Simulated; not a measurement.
# A breaking trace: apex to apex contact, between Cu (111) faces with pyramids

When does the contact break, and what does it conduct before?

Method: DFT PBE, plane waves, PAW; relaxation of a junction, electrodes held but for their tips, in the first sound run; inputs show where later runs differ.

Most raw output is cut from this account.

## (1) The structure

The cell holds 62 atoms: 62 Cu. Its edges and angles: a = 7.700 Å, b = 7.700 Å, c = 20.879 Å, α = 90.0°, β = 90.0°, γ = 60.0°. Electrodes: Cu (111) 3x3 face with a four-atom pyramid; the apex atoms were set 2.310 Å apart. Regions: lower lead, 31 atoms (31 Cu); upper lead, 31 atoms (31 Cu). The structure is stacked along c, and the current runs across the ab planes.

## (2) Relaxation of the scattering region, displacement 0 Å

The electrodes' tips relax, while 54 atoms stay at the lead's spacing, so that the ends still repeat as a lead.

input.yaml reads:

```yaml
crystal:
  lattice:
    - [7.7003928471, 0.0, 0.0]
    - [3.8501964236, 6.6687358247, 0.0]
    - [0.0, 0.0, 20.8787417418]
  atoms:
    - { symbol: Cu, position: [0.722222222, 0.722222222, 0.0] }
    - { symbol: Cu, position: [0.722222222, 0.055555556, 0.0] }
    - { symbol: Cu, position: [0.722222222, 0.388888889, 0.0] }
    - { symbol: Cu, position: [0.055555556, 0.722222222, 0.0] }
    - { symbol: Cu, position: [0.055555556, 0.055555556, 0.0] }
    - { symbol: Cu, position: [0.055555556, 0.388888889, 0.0] }
    - { symbol: Cu, position: [0.388888889, 0.722222222, 0.0] }
    - { symbol: Cu, position: [0.388888889, 0.055555556, 0.0] }
[... 50 atom lines left out ...]
    - { symbol: Cu, position: [0.944444444, 0.277777778, 0.899621275] }
    - { symbol: Cu, position: [0.277777778, 0.611111111, 0.899621275] }
    - { symbol: Cu, position: [0.277777778, 0.944444444, 0.899621275] }
    - { symbol: Cu, position: [0.277777778, 0.277777778, 0.899621275] }
kpoints:
  mp_grid: { grid: [2, 2, 1] }
scf:
  occupations: { method: fermi_dirac, width: 0.1 }
hamiltonian:
  xc: pbe
relax:
  constraints:
    - { sites: [0, 1, 2, 3, 4, 5, 6, 7, 8, 9, 10, 11, 12, 13, 14, 15, 16, 17, 18, 19, 20, 21, 22, 23, 24, 25, 26, 35, 36, 37, 38, 39, 40, 41, 42, 43, 44, 45, 46, 47, 48, 49, 50, 51, 52, 53, 54, 55, 56, 57, 58, 59, 60, 61] }
  f_tol: 0.05
  max_steps: 45
```

Launch:

```sh
$ dft run input.yaml --threads 16 --pin off --max-ram 61440MiB --backend cuda --events-out ev --progress --plain --runs-dir out --max-vram 78GiB
```

Wall time 3.4 s (1 × NVIDIA GB200 with 16 threads of Arm Neoverse V2, shared host); peak memory 1.6 GiB; 7.8 s of CPU time.

Relaxation path:

| step | energy less that of the first step (eV) | largest force component (eV/Å) |
| --- | --- | --- |
| 1 | 0.0000 | 0.5455 |
| 2 | -0.1912 | 0.3154 |
| 3 | -0.2710 | 0.0525 |
| 4 | -0.2723 | 0.0178 |

Forces are held to the 12 operations that the run works with; a distortion that breaks them can't arise in this run.

The atoms that moved most (Å):

| atom | dx | dy | dz | length |
| --- | --- | --- | --- | --- |
| Cu30 | 0.000 | -0.045 | -0.112 | 0.121 |
| Cu29 | -0.039 | 0.023 | -0.112 | 0.121 |
| Cu28 | 0.039 | 0.023 | -0.112 | 0.121 |
| Cu35 | 0.000 | 0.045 | 0.112 | 0.121 |
| Cu33 | -0.039 | -0.023 | 0.112 | 0.121 |
| Cu34 | 0.039 | -0.023 | 0.112 | 0.121 |
| Cu31 | 0.000 | 0.000 | -0.059 | 0.059 |
| Cu32 | 0.000 | 0.000 | 0.059 | 0.059 |

Numbers from this step:

* energy at zero smearing: -410745.9960 eV

The largest force component on a free atom ends at 0.018 eV/Å, under the limit of 0.05. The apex atoms end 2.43 Å apart.

## (3) Transmission between the leads, displacement 0 Å

This step: DFT PBE, plane waves, PAW; transmission of a junction between electrodes.

The cell is now read as a scatterer between two semi-infinite leads, named by two sites one period apart. The scattering states in its self-consistent potential are matched to the leads' states at each energy. A mesh across the current samples the surface zone of the faces.

input.yaml reads:

```yaml
crystal:
  lattice:
    - [7.7003928471, 0.0, 0.0]
    - [3.8501964236, 6.6687358247, 0.0]
    - [0.0, 0.0, 20.8787417418]
  atoms:
    - { symbol: Cu, position: [0.722222222, 0.722222222, 0.0] }
    - { symbol: Cu, position: [0.722222222, 0.055555556, 0.0] }
    - { symbol: Cu, position: [0.722222222, 0.388888889, 0.0] }
    - { symbol: Cu, position: [0.055555556, 0.722222222, 0.0] }
    - { symbol: Cu, position: [0.0555555557, 0.0555555557, 0.0] }
    - { symbol: Cu, position: [0.0555555557, 0.3888888887, 0.0] }
    - { symbol: Cu, position: [0.388888889, 0.722222222, 0.0] }
    - { symbol: Cu, position: [0.3888888887, 0.0555555557, 0.0] }
[... 50 atom lines left out ...]
    - { symbol: Cu, position: [0.944444444, 0.277777778, 0.899621275] }
    - { symbol: Cu, position: [0.277777778, 0.611111111, 0.899621275] }
    - { symbol: Cu, position: [0.277777778, 0.944444444, 0.899621275] }
    - { symbol: Cu, position: [0.277777778, 0.277777778, 0.899621275] }
kpoints:
  mp_grid: { grid: [4, 4, 1] }
scf:
  occupations: { method: fermi_dirac, width: 0.1 }
hamiltonian:
  xc: pbe
output:
  transmission:
    leads: [[53, 0]]
    e_range: [-0.42, 0.42]
    de: 0.035
    kmesh: [4, 4]
  write_potential: true
  write_density: true
  volumetric_format: npy
```

Wall time 34 s (1 × NVIDIA GB200 with 16 threads); peak memory 4.8 GiB.

This step gave:

```yaml
energy_at_zero_smearing: -410747.5951 eV
transmission_at_the_energy_nearest_the_fermi_level_one_spin: 1.002
step_of_the_lead_s_hamiltonian: 27.3 meV
conductance_of_the_junction: 0.9734 G₀
conductance_of_the_bulk_lead_a_3x3_cell_mean_over_the_mesh: 7.301 G₀
channels_of_the_bulk_lead_one_spin_mean_over_the_mesh: 7.312
```

Transmission, one spin against energy, zero at the Fermi level:

energy (eV), transmission, one spin and a bar from the least value:
```
   -0.420       0.99 #############################
   -0.385       0.99 ############################
   -0.350       0.98 ############################
   -0.315       0.98 ###########################
   -0.245       0.95 #######################
   -0.210       0.93 #####################
   -0.175       0.89 ################
   -0.140       0.81 ######
   -0.105       0.76 
   -0.070       0.91 ###################
   -0.035       1.00 ##############################
    0.000       1.00 ##############################
    0.035       0.97 #########################
    0.070       0.95 #######################
    0.105       0.93 #####################
    0.140       0.92 ###################
    0.175       0.91 ##################
    0.210       0.91 ##################
    0.245       0.91 ##################
    0.315       0.91 ##################
    0.350       0.91 ###################
    0.385       0.92 ###################
    0.420       0.92 ####################
```

The open channels of the lead, one spin by energy, zero at the Fermi level:

| energy (eV) | open channels of the lead, one spin |
| --- | --- |
| -0.420 | 6.56 |
| -0.385 | 6.56 |
| -0.350 | 6.56 |
| -0.315 | 7.31 |
| -0.280 | 7.69 |
| -0.245 | 7.69 |
| -0.210 | 7.69 |
| -0.175 | 7.69 |
| -0.140 | 7.69 |
| -0.105 | 7.31 |
| -0.070 | 7.31 |
| -0.035 | 7.31 |
| 0.000 | 7.31 |
| 0.035 | 6.94 |
| 0.070 | 7.31 |
| 0.105 | 7.31 |
| 0.140 | 7.31 |
| 0.175 | 7.31 |
| 0.210 | 7.31 |
| 0.245 | 7.31 |
| 0.280 | 7.31 |
| 0.315 | 7.31 |
| 0.350 | 7.31 |
| 0.385 | 7.31 |
| 0.420 | 7.31 |

The planar mean of the electrostatic potential energy, less the Fermi level oscillates, so the rows of the table below give means over windows of 2.18 Å about each position, cut where the curve ends. Its maxima inside the range that stand out by 2 % of the span (Å: eV): 1.0: 0.110, 3.2: 0.0797, 5.4: 1.31, 7.4: 3.33, 9.4: 4.27, 11.5: 3.36, 13.5: 1.32, 15.7: 0.117, 17.7: 0.0812, 19.9: 0.106. Its minima: 2.0: -17.1, 4.2: -17.1, 6.2: -2.69, 8.3: 2.15, 10.6: 2.12, 12.5: -2.53, 14.6: -17.1, 16.7: -17.2, 18.8: -17.1.

Planar mean of the electrostatic potential energy, less the Fermi level against z; means over each step:

z (Å), planar mean of the electrostatic potential energy, less the Fermi level (eV) and a bar from the least value:
```
     1.09       -8.9 
     3.27       -8.8 
     5.45       -3.4 ##############
     7.63        2.3 ###########################
     9.81        3.3 ##############################
    11.99        0.6 #######################
    14.17       -7.7 ###
    16.35       -8.4 #
    18.53       -8.3 ##
    20.71       -6.1 #######
```

By hand: the program gives 1.4687 × 10^14 S/m² over the cell's cross-section of 51.35 Å² = 5.135 × 10^-19 m², so one cell conducts 7.542 × 10^-5 S. Divided by G0 = 2e²/h = 7.748 × 10^-5 S this is 0.973 G0, a resistance of 13.3 kΩ.

The conductance is 0.973 G₀. The lead's Hamiltonian steps by 27.3 meV, which the program calls too much for a lead. The largest term of the program's error estimate is 52 %, from band edges of the leads and from resonances.

## (4) Relaxing the junction, displacement 0.3 Å

This step: DFT PBE, plane waves, PAW; relaxation of a junction, electrodes held but for their tips.

The electrodes are moved to a displacement of 0.3 Å, starting from the last relaxed geometry, with the added length put in thirds behind each tip atom and into one gap between the tips; the free atoms then relax.

The cell differs from the one that the last finished run ended in (c 20.879 → 21.179 Å).

input.yaml reads:

```yaml
crystal:
  lattice:
    - [7.7003928471, 0.0, 0.0]
    - [3.8501964236, 6.6687358247, 0.0]
    - [0.0, 0.0, 21.1787417418]
  atoms:
    - { symbol: Cu, position: [0.722222222, 0.722222222, 0.0] }
    - { symbol: Cu, position: [0.722222222, 0.055555556, 0.0] }
    - { symbol: Cu, position: [0.722222222, 0.388888889, 0.0] }
    - { symbol: Cu, position: [0.055555556, 0.722222222, 0.0] }
    - { symbol: Cu, position: [0.055555556, 0.055555556, 0.0] }
    - { symbol: Cu, position: [0.055555556, 0.388888889, 0.0] }
    - { symbol: Cu, position: [0.388888889, 0.722222222, 0.0] }
    - { symbol: Cu, position: [0.388888889, 0.055555556, 0.0] }
[... 50 atom lines left out ...]
    - { symbol: Cu, position: [0.944444444, 0.277777778, 0.901043154] }
    - { symbol: Cu, position: [0.277777778, 0.611111111, 0.901043154] }
    - { symbol: Cu, position: [0.277777778, 0.944444444, 0.901043154] }
    - { symbol: Cu, position: [0.277777778, 0.277777778, 0.901043154] }
kpoints:
  mp_grid: { grid: [2, 2, 1] }
scf:
  occupations: { method: fermi_dirac, width: 0.1 }
hamiltonian:
  xc: pbe
relax:
  constraints:
    - { sites: [0, 1, 2, 3, 4, 5, 6, 7, 8, 9, 10, 11, 12, 13, 14, 15, 16, 17, 18, 19, 20, 21, 22, 23, 24, 25, 26, 35, 36, 37, 38, 39, 40, 41, 42, 43, 44, 45, 46, 47, 48, 49, 50, 51, 52, 53, 54, 55, 56, 57, 58, 59, 60, 61] }
  f_tol: 0.05
  max_steps: 45
```

Wall time 2.7 s (1 × NVIDIA GB200 with 16 threads); peak memory 1.5 GiB; 6.4 s of CPU time.

Step by step:

| step | energy less that of the first step (eV) | largest force component (eV/Å) |
| --- | --- | --- |
| 1 | 0.0000 | 0.2192 |
| 2 | -0.0092 | 0.1487 |
| 3 | -0.0163 | 0.0061 |

The run keeps the 12 symmetry operations that it works with, so distortions that break them were not tested.

The atoms that moved most (Å):

| atom | dx | dy | dz | length |
| --- | --- | --- | --- | --- |
| Cu28 | 0.009 | 0.005 | 0.019 | 0.022 |
| Cu29 | -0.009 | 0.005 | 0.019 | 0.022 |
| Cu30 | 0.000 | -0.010 | 0.019 | 0.022 |
| Cu33 | -0.009 | -0.005 | -0.019 | 0.022 |
| Cu34 | 0.009 | -0.005 | -0.019 | 0.022 |
| Cu35 | 0.000 | 0.010 | -0.019 | 0.022 |
| Cu32 | 0.000 | 0.000 | 0.020 | 0.020 |
| Cu31 | 0.000 | 0.000 | -0.020 | 0.020 |

By hand: the energy changes by +0.1614 eV over 0.30 Å, a mean force of 0.538 eV/Å × 1.602 = 0.86 nN, on the relaxations' thin mesh.

The largest force component on a free atom ends at 0.006 eV/Å, under the limit of 0.05. The apex atoms end 2.57 Å apart.

## (5) Transmission between the leads, displacement 0.3 Å

This step: DFT PBE, plane waves, PAW; transmission of a junction between electrodes.

The transmission is computed for this geometry in the same way.

input.yaml reads:

```yaml
crystal:
  lattice:
    - [7.7003928471, 0.0, 0.0]
    - [3.8501964236, 6.6687358247, 0.0]
    - [0.0, 0.0, 21.1787417418]
  atoms:
    - { symbol: Cu, position: [0.722222222, 0.722222222, 1.0e-10] }
    - { symbol: Cu, position: [0.722222222, 0.055555556, 1.0e-10] }
    - { symbol: Cu, position: [0.722222222, 0.388888889, 1.0e-10] }
    - { symbol: Cu, position: [0.055555556, 0.722222222, 1.0e-10] }
    - { symbol: Cu, position: [0.0555555557, 0.0555555557, 1.0e-10] }
    - { symbol: Cu, position: [0.0555555557, 0.3888888887, 1.0e-10] }
    - { symbol: Cu, position: [0.388888889, 0.722222222, 1.0e-10] }
    - { symbol: Cu, position: [0.3888888887, 0.0555555557, 1.0e-10] }
[... 50 atom lines left out ...]
    - { symbol: Cu, position: [0.944444444, 0.277777778, 0.9010431541] }
    - { symbol: Cu, position: [0.277777778, 0.611111111, 0.9010431541] }
    - { symbol: Cu, position: [0.277777778, 0.944444444, 0.9010431541] }
    - { symbol: Cu, position: [0.277777778, 0.277777778, 0.9010431541] }
kpoints:
  mp_grid: { grid: [4, 4, 1] }
scf:
  occupations: { method: fermi_dirac, width: 0.1 }
hamiltonian:
  xc: pbe
output:
  transmission:
    leads: [[53, 0]]
    e_range: [-0.42, 0.42]
    de: 0.035
    kmesh: [4, 4]
  write_potential: true
  write_density: true
  volumetric_format: npy
```

Elapsed: 33 s, on 1 × NVIDIA GB200 with 16 threads; peak memory 4.9 GiB.

This step gave:

| Item | Value |
| --- | --- |
| energy at zero smearing | -410747.4395 eV |
| transmission at the energy nearest the Fermi level, one spin | 0.9462 |
| step of the lead's Hamiltonian | 27.6 meV |
| conductance of the junction | 0.9191 G₀ |

Transmission, one spin against energy, zero at the Fermi level:

| energy (eV) | transmission, one spin |
| --- | --- |
| -0.420 | 0.968 |
| -0.385 | 0.963 |
| -0.350 | 0.958 |
| -0.315 | 0.953 |
| -0.280 | 0.946 |
| -0.245 | 0.935 |
| -0.210 | 0.917 |
| -0.175 | 0.884 |
| -0.140 | 0.796 |
| -0.105 | 0.795 |
| -0.070 | 0.965 |
| -0.035 | 0.972 |
| 0.000 | 0.946 |
| 0.035 | 0.889 |
| 0.070 | 0.868 |
| 0.105 | 0.854 |
| 0.140 | 0.846 |
| 0.175 | 0.843 |
| 0.210 | 0.841 |
| 0.245 | 0.843 |
| 0.280 | 0.849 |
| 0.315 | 0.849 |
| 0.350 | 0.853 |
| 0.385 | 0.859 |
| 0.420 | 0.866 |

The conductance is 0.919 G₀. The conductance is 0.94 times that of the last run that gave one. The lead's Hamiltonian steps by 27.6 meV, which the program calls too much for a lead. The largest term of the program's error estimate is 20 %, from the steps of its leads' Hamiltonians or their offsets.

## (6) Relaxing the junction, displacement 0.6 Å

This step: DFT PBE, plane waves, PAW; relaxation of a junction, electrodes held but for their tips.

The electrodes are moved to a displacement of 0.6 Å, starting from the last relaxed geometry, with the added length put in thirds behind each tip atom and into one gap between the tips; the free atoms then relax.

The cell differs from the one that the last finished run ended in (c 21.179 → 21.479 Å).

input.yaml reads:

```yaml
crystal:
  lattice:
    - [7.7003928471, 0.0, 0.0]
    - [3.8501964236, 6.6687358247, 0.0]
    - [0.0, 0.0, 21.4787417418]
  atoms:
    - { symbol: Cu, position: [0.722222222, 0.722222222, 0.0] }
    - { symbol: Cu, position: [0.722222222, 0.055555556, 0.0] }
    - { symbol: Cu, position: [0.722222222, 0.388888889, 0.0] }
    - { symbol: Cu, position: [0.055555556, 0.722222222, 0.0] }
    - { symbol: Cu, position: [0.055555556, 0.055555556, 0.0] }
    - { symbol: Cu, position: [0.055555556, 0.388888889, 0.0] }
    - { symbol: Cu, position: [0.388888889, 0.722222222, 0.0] }
    - { symbol: Cu, position: [0.388888889, 0.055555556, 0.0] }
[... 50 atom lines left out ...]
    - { symbol: Cu, position: [0.944444444, 0.277777778, 0.902425314] }
    - { symbol: Cu, position: [0.277777778, 0.611111111, 0.902425314] }
    - { symbol: Cu, position: [0.277777778, 0.944444444, 0.902425314] }
    - { symbol: Cu, position: [0.277777778, 0.277777778, 0.902425314] }
kpoints:
  mp_grid: { grid: [2, 2, 1] }
scf:
  occupations: { method: fermi_dirac, width: 0.1 }
hamiltonian:
  xc: pbe
relax:
  constraints:
    - { sites: [0, 1, 2, 3, 4, 5, 6, 7, 8, 9, 10, 11, 12, 13, 14, 15, 16, 17, 18, 19, 20, 21, 22, 23, 24, 25, 26, 35, 36, 37, 38, 39, 40, 41, 42, 43, 44, 45, 46, 47, 48, 49, 50, 51, 52, 53, 54, 55, 56, 57, 58, 59, 60, 61] }
  f_tol: 0.05
  max_steps: 45
```

Wall time 3.5 s (1 × NVIDIA GB200 with 16 threads); peak memory 1.5 GiB.

Step by step:

| step | energy less that of the first step (eV) | largest force component (eV/Å) |
| --- | --- | --- |
| 1 | 0.0000 | 0.2542 |
| 2 | -0.0103 | 0.1869 |
| 3 | -0.0209 | 0.0149 |

Forces are held to the 12 operations that the run works with; a distortion that breaks them can't arise in this run.

The atoms that moved most (Å):

| atom | dx | dy | dz | length |
| --- | --- | --- | --- | --- |
| Cu32 | 0.000 | 0.000 | 0.063 | 0.063 |
| Cu31 | 0.000 | 0.000 | -0.063 | 0.063 |
| Cu28 | 0.004 | 0.003 | 0.011 | 0.012 |
| Cu30 | 0.000 | -0.005 | 0.011 | 0.012 |
| Cu29 | -0.004 | 0.003 | 0.011 | 0.012 |
| Cu35 | 0.000 | 0.005 | -0.011 | 0.012 |
| Cu34 | 0.004 | -0.003 | -0.011 | 0.012 |
| Cu33 | -0.004 | -0.003 | -0.011 | 0.012 |

The largest force component on a free atom ends at 0.015 eV/Å, under the limit of 0.05. The apex atoms end 2.79 Å apart.

## (7) The open system, displacement 0.6 Å

This step: DFT PBE, plane waves, PAW; transmission of a junction between electrodes.

input.yaml reads:

```yaml
crystal:
  lattice:
    - [7.7003928471, 0.0, 0.0]
    - [3.8501964236, 6.6687358247, 0.0]
    - [0.0, 0.0, 21.4787417418]
  atoms:
    - { symbol: Cu, position: [0.722222222, 0.722222222, 1.0e-10] }
    - { symbol: Cu, position: [0.722222222, 0.055555556, 1.0e-10] }
    - { symbol: Cu, position: [0.722222222, 0.388888889, 1.0e-10] }
    - { symbol: Cu, position: [0.055555556, 0.722222222, 1.0e-10] }
    - { symbol: Cu, position: [0.0555555557, 0.0555555557, 1.0e-10] }
    - { symbol: Cu, position: [0.0555555557, 0.3888888887, 1.0e-10] }
    - { symbol: Cu, position: [0.388888889, 0.722222222, 1.0e-10] }
    - { symbol: Cu, position: [0.3888888887, 0.0555555557, 1.0e-10] }
[... 50 atom lines left out ...]
    - { symbol: Cu, position: [0.944444444, 0.277777778, 0.9024253141] }
    - { symbol: Cu, position: [0.277777778, 0.611111111, 0.9024253141] }
    - { symbol: Cu, position: [0.277777778, 0.944444444, 0.9024253141] }
    - { symbol: Cu, position: [0.277777778, 0.277777778, 0.9024253141] }
kpoints:
  mp_grid: { grid: [4, 4, 1] }
scf:
  occupations: { method: fermi_dirac, width: 0.1 }
hamiltonian:
  xc: pbe
output:
  transmission:
    leads: [[53, 0]]
    e_range: [-0.42, 0.42]
    de: 0.035
    kmesh: [4, 4]
  write_potential: true
  write_density: true
  volumetric_format: npy
```

Wall time 2.3 min (1 × NVIDIA GB200 with 16 threads); peak memory 8.7 GiB; 23 min of CPU time.

The conductance is 0.838 G₀. The conductance is 0.91 times that of the last run that gave one. The lead's Hamiltonian steps by 28.2 meV, which the program calls too much for a lead. The largest term of the program's error estimate is 104 %, from the steps of its leads' Hamiltonians or their offsets.

(Part 1 of 3 ends here.)

[Logs are printed without paths, hosts, clocks, repeated set-up lines and the standing remarks that a program may print on its own settings, such as how far it seeks lower states.]

[Hosts, paths, dates, database ids (printed as entryN), source tags and the programs' standing remarks are cut or masked in the printed files.]
